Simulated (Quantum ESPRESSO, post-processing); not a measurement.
# SrTiO3(001), SrO on both faces: a series in the number of cells, part 6 of 16

Aim: how the results for SrTiO3(001), SrO on both faces change with the number of cells.

Quantum ESPRESSO 7.5; plane-wave DFT, PBE, GBRV ultrasoft pseudopotentials.

So far. Step 4 (Relaxing the ions, 1 cells): The relaxation lowers the energy by 32 meV an atom. Step 8 (Potential by pp.x, 1 cells): The slope in the vacuum is 0.100 eV/Å for an applied 0.10 V/Å, as it should be.

### Step 10. Relaxation with pw.x, 1 cells: field 0.1 V/Å

Now the ions may follow the field.

Contents of m0.r1.in:

```
&control
  prefix = 'm0.r1'
  outdir = './out'
  pseudo_dir = './pseudo'
  nstep = 90
  forc_conv_thr = 6e-05
  calculation = 'relax'
  tefield = .true.
  dipfield = .true.
  etot_conv_thr = 1e-07
/
&system
  ibrav = 0
  nat = 7
  ntyp = 3
  ecutwfc = 40
  ecutrho = 200
  occupations = 'fixed'
  edir = 3
  emaxpos = 0.97
  eopreg = 0.04
  eamp = 0.00194469
/
&electrons
  conv_thr = 1e-10
  mixing_beta = 0.4
  electron_maxstep = 120
/
&ions
/
ATOMIC_SPECIES
  Sr  87.6200  sr_pbe_v1.uspp.F.UPF
  O   15.9990  o_pbe_v1.2.uspp.F.UPF
  Ti  47.8670  ti_pbe_v1.4.uspp.F.UPF
CELL_PARAMETERS angstrom
  3.93683456500000 0.00000000000000 0.00000000000000
  0.00000000000000 3.93683456500000 0.00000000000000
  0.00000000000000 0.00000000000000 19.92398000662437
ATOMIC_POSITIONS crystal
  Sr  0.000000000000 0.000000000000 0.409033217600
  O   0.500000000000 0.500000000000 0.400808400400
  Ti  0.500000000000 0.500000000000 0.500000000000
  O   0.500000000000 0.000000000000 0.500000000000
  O   0.000000000000 0.500000000000 0.500000000000
  Sr  0.000000000000 0.000000000000 0.590966782400
  O   0.500000000000 0.500000000000 0.599191599600
K_POINTS automatic
  4 4 1 0 0 0
```

Started as:

```console
OMP_NUM_THREADS=1 mpirun -n 8 pw.x -nk 1 -in m0.r1.in > m0.r1.out
```

Log:

```text
[banner, memory and clock lines left out]
Program PWSCF v.7.5 starts
[citation notice left out]

[...]
bravais-lattice index     =            0
     lattice parameter (alat)  =       7.4395  a.u.
     unit-cell volume          =    2083.8528 (a.u.)^3
     number of atoms/cell      =            7
     number of atomic types    =            3
     number of electrons       =        56.00
     number of Kohn-Sham states=           28
     kinetic-energy cutoff     =      40.0000  Ry
     charge density cutoff     =     200.0000  Ry
     scf convergence threshold =      1.0E-10
     mixing beta               =       0.4000
     number of iterations used =            8  plain     mixing
     energy convergence thresh.=      1.0E-07
     force convergence thresh. =      6.0E-05
     Exchange-correlation=  SLA  PW   PBX  PBC
                           (   1   4   3   4   0   0   0)
     nstep                     =           90

[...]
PseudoPot. # 1 for Sr read from file:
     ./pseudo/sr_pbe_v1.uspp.F.UPF
     Pseudo is Ultrasoft + core correction, Zval = 10.0
     Generated by new atomic code, or converted to UPF format
     Using radial grid of  883 points,  6 beta functions with:
                l(1) =   0
                l(2) =   0
                l(3) =   1
                l(4) =   1
                l(5) =   2
                l(6) =   2
     Q(r) pseudized with  6 coefficients,  rinner =    1.400   1.400   1.400
                                                       1.400   1.400

     PseudoPot. # 2 for O  read from file:
     ./pseudo/o_pbe_v1.2.uspp.F.UPF
     Pseudo is Ultrasoft + core correction, Zval =  6.0
     Generated by new atomic code, or converted to UPF format
     Using radial grid of  737 points,  5 beta functions with:
                l(1) =   0
                l(2) =   0
                l(3) =   1
                l(4) =   1
                l(5) =   2
     Q(r) pseudized with  8 coefficients,  rinner =    0.900   0.900   0.900
                                                       0.900   0.900

     PseudoPot. # 3 for Ti read from file:
     ./pseudo/ti_pbe_v1.4.uspp.F.UPF
     Pseudo is Ultrasoft + core correction, Zval = 12.0
     Generated by new atomic code, or converted to UPF format
     Using radial grid of  851 points,  6 beta functions with:
                l(1) =   0
                l(2) =   0
                l(3) =   1
                l(4) =   1
                l(5) =   2
                l(6) =   2
     Q(r) pseudized with  6 coefficients,  rinner =    1.000   1.000   1.000
                                                       1.000   1.000

     atomic species   valence    mass     pseudopotential
     Sr               10.00    87.62000     Sr( 1.00)
     O                 6.00    15.99900     O ( 1.00)
     Ti               12.00    47.86700     Ti( 1.00)

     No symmetry found

[...]
number of k points=    10
[...]
Dense  grid:    99549 G-vectors     FFT dimensions: (  36,  36, 180)

     Smooth grid:    71103 G-vectors     FFT dimensions: (  30,  30, 160)

     Check: negative core charge=   -0.000002

     Initial potential from superposition of free atoms

     starting charge      54.9326, renormalised to      56.0000

     negative rho (up, down):  1.318E-01 0.000E+00

     Adding external electric field

     Computed dipole along edir(3) :
        Dipole               -0.0000 Ry au,         -0.0000 Debye
        Dipole field         -0.0000 Ry au,

        E field amplitude [Ha a.u.]:  1.9447E-03
        Potential amp.        0.1406 Ry
        Total length         36.1448 bohr

     Starting wfcs are   52 randomized atomic wfcs

     per-process dynamical memory:    24.5 Mb

     Self-consistent Calculation

     iteration #  1     ecut=    40.00 Ry     beta= 0.40
     Davidson diagonalization with overlap
     ethr =  1.00E-02,  avg # of iterations =  2.0

     negative rho (up, down):  1.307E-01 0.000E+00

     Adding external electric field

     Computed dipole along edir(3) :
        Dipole                0.1763 Ry au,          0.4482 Debye
        Dipole field          0.0011 Ry au,

        E field amplitude [Ha a.u.]:  1.9447E-03
        Potential amp.        0.0637 Ry
        Total length         36.1448 bohr

     total energy              =    -389.16254783 Ry
     estimated scf accuracy    <       2.13277761 Ry

     iteration #  2     ecut=    40.00 Ry     beta= 0.40
[...]
negative rho (up, down):  1.316E-01 0.000E+00

[...]
Dipole                0.0756 Ry au,          0.1922 Debye
[...]
E field amplitude [Ha a.u.]:  1.9447E-03
[...]
total energy              =    -389.61413783 Ry
     estimated scf accuracy    <       0.15980691 Ry

     iteration #  3     ecut=    40.00 Ry     beta= 0.40
[...]
negative rho (up, down):  1.329E-01 0.000E+00

[...]
Dipole                0.0972 Ry au,          0.2470 Debye
[...]
E field amplitude [Ha a.u.]:  1.9447E-03
[...]
total energy              =    -389.62670147 Ry
     estimated scf accuracy    <       0.04785693 Ry

     iteration #  4     ecut=    40.00 Ry     beta= 0.40
[...]
negative rho (up, down):  1.340E-01 0.000E+00

[...]
Dipole                0.0791 Ry au,          0.2012 Debye
[...]
E field amplitude [Ha a.u.]:  1.9447E-03
[...]
total energy              =    -389.63262601 Ry
     estimated scf accuracy    <       0.00977140 Ry

     iteration #  5     ecut=    40.00 Ry     beta= 0.40
[...]
negative rho (up, down):  1.345E-01 0.000E+00

[...]
Dipole                0.0931 Ry au,          0.2367 Debye
[...]
E field amplitude [Ha a.u.]:  1.9447E-03
[...]
total energy              =    -389.63328552 Ry
     estimated scf accuracy    <       0.00167025 Ry

     iteration #  6     ecut=    40.00 Ry     beta= 0.40
[...]
negative rho (up, down):  1.347E-01 0.000E+00

[...]
k = 0.0000 0.0000 0.0000 (  8979 PWs)   bands (ev):

   -56.0648 -33.2751 -33.2257 -32.3968 -32.3968 -32.2047 -17.6211 -16.4220
   -15.3542 -15.2738 -15.1505 -15.1505 -15.0850 -15.0850 -14.8353 -14.7487
    -2.8478  -2.8478  -2.3552  -1.8693  -1.7527  -1.0096  -1.0096  -0.9194
    -0.9194  -0.2136   0.0201   0.0201

          k = 0.0000 0.2500 0.0000 (  8917 PWs)   bands (ev):

   -56.0643 -33.2693 -33.2166 -32.4240 -32.3953 -32.2071 -17.4270 -16.5366
   -15.6653 -15.6106 -15.3308 -15.1325 -15.0647 -14.8774 -14.4772 -14.3069
    -3.4488  -3.0485  -2.8309  -2.0063  -1.9232  -1.6642  -1.6638  -1.1984
    -0.7637  -0.4642  -0.1767   0.1183

[...]
highest occupied level (ev):     0.1183

!    total energy              =    -389.63382999 Ry
     estimated scf accuracy    <          4.7E-12 Ry

     The total energy is the sum of the following terms:
     one-electron contribution =   -2565.63006647 Ry
     hartree contribution      =    1294.27371175 Ry
     xc contribution           =     -83.98237795 Ry
     ewald contribution        =     965.70521033 Ry
     electric field correction =      -0.00030764 Ry

     convergence has been achieved in  20 iterations

     negative rho (up, down):  1.347E-01 0.000E+00

     Forces acting on atoms (cartesian axes, Ry/au):

     atom    1 type  1   force =     0.00000001   -0.00000004    0.00186258
     atom    2 type  2   force =    -0.00000000    0.00000001   -0.00295275
     atom    3 type  3   force =     0.00000003   -0.00000003    0.00424591
     atom    4 type  2   force =    -0.00000002    0.00000003   -0.00104850
     atom    5 type  2   force =    -0.00000001    0.00000005   -0.00104852
     atom    6 type  1   force =    -0.00000001   -0.00000001    0.00190225
     atom    7 type  2   force =     0.00000000    0.00000000   -0.00296097

     Total force =     0.006693     Total SCF correction =     0.000003

     BFGS Geometry Optimization
     Energy error            =      4.5E-05 Ry
     Gradient error          =      4.2E-03 Ry/Bohr

     number of scf cycles    =   1
     number of bfgs steps    =   0

     energy             new  =    -389.6338299902 Ry

     new trust radius        =       0.0042459139 bohr
     new conv_thr            =            1.0E-10 Ry

ATOMIC_POSITIONS (crystal)
Sr               0.0000000007       -0.0000000060        0.4090826873
O                0.4999999997        0.5000000008        0.4007299758
Ti               0.5000000043        0.4999999959        0.5001127707
O                0.4999999975        0.0000000034        0.4999721520
O               -0.0000000010        0.5000000064        0.4999721515
Sr              -0.0000000015       -0.0000000007        0.5910173058
O                0.5000000004        0.5000000001        0.5991129569

[...]
NEW-OLD atomic charge density approx. for the potential

     Check: negative core charge=   -0.000002

     negative rho (up, down):  1.347E-01 0.000E+00

     Adding external electric field

     Computed dipole along edir(3) :
        Dipole                0.0967 Ry au,          0.2457 Debye
        Dipole field          0.0006 Ry au,

        E field amplitude [Ha a.u.]:  1.9447E-03
        Potential amp.        0.0984 Ry
        Total length         36.1448 bohr

     per-process dynamical memory:    48.2 Mb

[...]
!    total energy              =    -389.63385857 Ry
[...]
Total force =     0.002157     Total SCF correction =     0.000020
[...]
number of bfgs steps    =   1
[...]
energy             new  =    -389.6338585660 Ry
[...]
new trust radius        =       0.0017328082 bohr
[...]
!    total energy              =    -389.63386302 Ry
[...]
Total force =     0.001188     Total SCF correction =     0.000009
[...]
number of bfgs steps    =   2
[...]
energy             new  =    -389.6338630165 Ry
[...]
new trust radius        =       0.0011581011 bohr
[...]
!    total energy              =    -389.63386479 Ry
[...]
Total force =     0.000971     Total SCF correction =     0.000012
[...]
number of bfgs steps    =   3
[...]
energy             new  =    -389.6338647873 Ry
[...]
new trust radius        =       0.0012739112 bohr
[...]
!    total energy              =    -389.63386602 Ry
[...]
Total force =     0.000562     Total SCF correction =     0.000015
[...]
number of bfgs steps    =   4
[...]
energy             new  =    -389.6338660153 Ry
[...]
new trust radius        =       0.0010081065 bohr
[...]
!    total energy              =    -389.63386637 Ry
[...]
Total force =     0.000262     Total SCF correction =     0.000014
[...]
number of bfgs steps    =   5
[...]
energy             new  =    -389.6338663655 Ry
[...]
new trust radius        =       0.0002523438 bohr
[...]
!    total energy              =    -389.63386644 Ry
[...]
Total force =     0.000204     Total SCF correction =     0.000001
[...]
number of bfgs steps    =   6
[...]
energy             new  =    -389.6338664372 Ry
[...]
new trust radius        =       0.0002775782 bohr
[...]
!    total energy              =    -389.63386651 Ry
[...]
Total force =     0.000148     Total SCF correction =     0.000005
[...]
number of bfgs steps    =   7
[...]
energy             new  =    -389.6338665110 Ry
[...]
new trust radius        =       0.0002615654 bohr
[...]
Self-consistent Calculation

     iteration #  1     ecut=    40.00 Ry     beta= 0.40
     Davidson diagonalization with overlap
     ethr =  1.00E-06,  avg # of iterations =  2.0

     Threshold (ethr) on eigenvalues was too large:
     Diagonalizing with lowered threshold

     Davidson diagonalization with overlap
     ethr =  3.95E-11,  avg # of iterations =  5.8

     negative rho (up, down):  1.346E-01 0.000E+00

     Adding external electric field

     Computed dipole along edir(3) :
        Dipole                0.1111 Ry au,          0.2825 Debye
        Dipole field          0.0007 Ry au,

        E field amplitude [Ha a.u.]:  1.9447E-03
        Potential amp.        0.0921 Ry
        Total length         36.1448 bohr

     total energy              =    -389.63386653 Ry
     estimated scf accuracy    <       0.00000004 Ry

[...]
iteration #  8     ecut=    40.00 Ry     beta= 0.40
[...]
negative rho (up, down):  1.346E-01 0.000E+00

[...]
Dipole                0.1110 Ry au,          0.2820 Debye
[...]
E field amplitude [Ha a.u.]:  1.9447E-03
[...]
End of self-consistent calculation

          k = 0.0000 0.0000 0.0000 (  8979 PWs)   bands (ev):

   -56.0655 -33.2648 -33.2376 -32.3976 -32.3976 -32.2055 -17.6215 -16.4226
   -15.3520 -15.2763 -15.1441 -15.1441 -15.0930 -15.0930 -14.8353 -14.7512
    -2.8483  -2.8483  -2.3557  -1.8695  -1.7532  -1.0091  -1.0091  -0.9206
    -0.9206  -0.2146   0.0193   0.0193

          k = 0.0000 0.2500 0.0000 (  8917 PWs)   bands (ev):

   -56.0651 -33.2602 -33.2274 -32.4247 -32.3961 -32.2080 -17.4274 -16.5370
   -15.6594 -15.6177 -15.3311 -15.1264 -15.0724 -14.8789 -14.4753 -14.
```

The job ended after 2.5 min (8 MPI ranks of Arm Neoverse N1, shared host; peak memory 0.91 GiB).

No atom moved by 0.005 Å in the relaxation.

Read from the output:

```
free energy                    : -5301.2388 eV
dipole along the normal        : 0.05871 e·Å
valence top, on the run's zero : 0.1174 eV
```

### Step 11. Potential by pp.x, 1 cells

Contents of m0.r1.pot.in:

```
&inputpp
  prefix = 'm0.r1'
  outdir = './out'
  filplot = 'm0.r1.pot.dat'
  plot_num = 11
/
```

Started as:

```console
OMP_NUM_THREADS=1 mpirun -n 8 pp.x -in m0.r1.pot.in > m0.r1.pot.out
```

Log:

```text
[banner, memory and clock lines left out]
Program POST-PROC v.7.5 starts
[citation notice left out]

[...]
./out/m0.r1.save/

[...]
negative rho (up, down):  1.346E-01 0.000E+00

     Adding external electric field

     Computed dipole along edir(3) :
        Dipole                0.1110 Ry au,          0.2820 Debye
        Dipole field          0.0007 Ry au,

        E field amplitude [Ha a.u.]:  1.9447E-03
        Potential amp.        0.0922 Ry
        Total length         36.1448 bohr

     Calling punch_plot, plot_num =  11

     Adding external electric field

     Computed dipole along edir(3) :
        Dipole                0.1110 Ry au,          0.2820 Debye
        Dipole field          0.0007 Ry au,

        E field amplitude [Ha a.u.]:  1.9447E-03
        Potential amp.        0.0922 Ry
        Total length         36.1448 bohr

     Writing data to file  m0.r1.pot.dat
     Message from routine chdens:
     namelist plot not found or invalid, exiting
```

It took 1.3 s on 8 MPI ranks; peak memory 0.11 GiB.

This step gave:

- upper vacuum line continued to the top atoms, over the valence top: 3.840 eV
- lower vacuum line continued to the bottom atoms, over the valence top: 4.130 eV

Electrostatic potential energy of an electron, with the sawtooth; zero at the highest filled level of the SCF mesh. Table of potential energy, planar mean by z:

```tsv
z (Å)	potential energy, planar mean (eV)
0	3.66
1	3.43
2	3.53
3	3.63
4	3.73
5	3.82
6	3.82
7	2.66
8	-15.5
9	-0.643
10	-16.2
11	-0.987
12	-14.4
13	2.89
14	3.97
15	4.14
16	4.25
17	4.35
18	4.45
19	4.55
```

The slope in the vacuum is 0.100 eV/Å for an applied 0.10 V/Å, as it should be.

### Step 12. Response between 0 and 0.1 V/A, ions free, 1 cells

The response with the ions free follows from the relaxed dipole.

This step gave:

```
polarisability a cell      : 8.460 Å³
sheet polarisability 4πα/A : 6.860 Å
```

Table of change of the potential energy, second field less first by z:

z (Å), change of the potential energy, second field less first (eV) and a bar from the least value:
```
        0     -0.326 ######
        1     -0.553 
        2     -0.453 ###
        3     -0.353 #####
        4     -0.253 ########
        5     -0.154 ###########
        6     -0.060 #############
        7      0.013 ###############
        8      0.052 ################
        9     -0.026 ##############
       10      0.002 ###############
       11      0.036 ################
       12     -0.058 #############
       13     -0.010 ###############
       14      0.068 #################
       15      0.163 ###################
       16      0.262 ######################
       17      0.362 #########################
       18      0.462 ###########################
       19      0.562 ##############################
```

(Part 6 of 16 ends here.)

[Logs are printed without paths, hosts, clocks, repeated set-up lines and the standing remarks that a program may print on its own settings, such as how far it seeks lower states.]

[Hosts, paths, dates, database ids (printed as entryN), source tags and the programs' standing remarks are cut or masked in the printed files.]

[Maps of the electrostatic potential energy from the unnamed code leave out the sawtooth potential of an applied field or a dipole correction, so their vacuum need not be flat; planar profiles and work functions include it.]
